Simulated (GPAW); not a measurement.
## 2H-WOS monolayer: dipole along the normal against field, fitted and tested on a withheld row

System: 2H-WOS monolayer, 1 S, 1 W and 1 O in the cell. Cell as run: a = 2.990, b = 2.990, c = 16.813 Å, angles 90.0, 90.0, 120.0°, 3 atoms. From the study “Screening of a field by 2H-WOS monolayer”.

Method: GPAW, PAW setups; layer in a repeated cell with vacuum, relaxation of atoms and in-plane cell; induced dipole against applied field (GPAW 26.7.0). Settings shared by all rows: cutoff 500 eV. The levels nearest the Fermi level on the mesh lie 1.66 eV apart, so the slab is gapped there: the smearing puts the Fermi level inside the gap, and from either face the ionisation energy is the work function plus 0.82 eV. Both are Kohn-Sham levels on the mesh, and semilocal gaps are too small, so the affinity tends to come out too large and the ionisation energy too small. The relaxation of atoms and cell ran in a fully periodic cell without the dipole layer, so the atoms of this polar layer felt a small spurious field. The layer's cell and atoms come from the relaxation; spin-orbit coupling and temperature are left out.

The table, with one value held back:

| field (V/Å) | dipole along the normal (e·Å) |
| --- | --- |
| -0.2 | ? |
| -0.1 | -0.08990 |
| -0.05 | -0.08070 |
| 0 | -0.07134 |
| 0.05 | -0.06228 |
| 0.1 | -0.05306 |
| 0.2 | -0.03460 |
| 0.3 | -0.01610 |

Q: Choose a law, fit it, and give the withheld dipole along the normal (field = -0.2 V/Å).

**Law.** In a weak field the induced dipole is proportional to the field, so the points should lie on a straight line whose intercept is the permanent dipole. In symbols, p = c0 + c1 F, with dipole along the normal in e·Å.

**Fit.** Least squares on 7 rows: the means are 0.0714286 for F and -0.0582829 for the value; the sums about the means are Sxx = 0.119286 and Sxy = 0.0219964. So c1 = Sxy/Sxx = 0.184401 and c0 = -0.0582829 − c1 × 0.0714286 = -0.0714544.

```csv
field (V/Å),computed,fit,computed − fit
-0.1,-0.08990,-0.089895,-0.000005
-0.05,-0.08070,-0.080674,-0.000026
0,-0.07134,-0.071454,0.000114
0.05,-0.06228,-0.062234,-0.000046
0.1,-0.05306,-0.053014,-0.000046
0.2,-0.03460,-0.034574,-0.000026
0.3,-0.01610,-0.016134,0.000034
```

The slope, 0.184 e Å²/V, is the response of the cell; times 14.40 eV Å it is a polarisability volume α of 2.66 Å³. Over the cell's area of 7.743 Å², 4πα/A = 4.31 Å, which in a slab model is d (1 − 1/ε).

**Prediction.** At field = -0.2 V/Å the law predicts -0.108335 e·Å. The computed value is -0.10829 e·Å, 0.000045 above the prediction (under 0.1 % of it). The row lies beyond the fitted rows, so this is an extrapolation. The miss is about equal to the rms residual of the fit, 0.000053.

Wall times in the study that this comes from, which may hold more runs than are used here (GPAW, whole script, PBE, WSO, 3 atoms, k-mesh 12×12, cutoff 500 eV): 8 runs, 28 s to 1.7 min each, on 1 thread of Arm Neoverse V1, shared host.

[Logs are printed without paths, hosts, clocks, repeated set-up lines and the standing remarks that a program may print on its own settings, such as how far it seeks lower states.]

[Hosts, paths, dates, database ids (printed as entryN), source tags and the programs' standing remarks are cut or masked in the printed files.]
